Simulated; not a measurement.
Computed results, one entry a study.

**Sc2C monolayer: the cell at rest**

The cell holds 3 atoms: 1 C and 2 Sc. Cell: a = 3.277 Å, b = 3.277 Å, c = 28.600 Å, α = 90.0°, β = 90.0°, γ = 120.0°. It derives from Sc2C. Vacuum lies along c.

- method: DFT PBEsol, scalar-relativistic, plane waves, PAW; PAW set soft_1
- program: unnamed code
- settings of one run: cutoff 420 eV, 18×18×1 k-mesh, Methfessel-Paxton occupations, smearing width 0.2 eV, PAW set soft 1
- cost: 3 runs, 19 s in all on 8 threads of Arm Neoverse V2, shared host (the runs of this entry)
- notes: Values taken over the cell’s volume include its vacuum. The PAW files were made for PBE and serve the other functionals too. The starting cell was built on a prototype and not taken from a measurement.
- space group after relaxation (within 0.01 Å): P-3m1
- lattice constant a: 3.277 Å
- lattice constant b: 3.277 Å
- area per atom: 3.1 Å²

The largest force component left is 0.012 meV/Å, within the tolerances set. The relaxation keeps the symmetry of its start, so it says nothing on stability against lower symmetry.

[Hosts, paths, dates, database ids (printed as entryN), source tags and the programs' standing remarks are cut or masked in the printed files.]
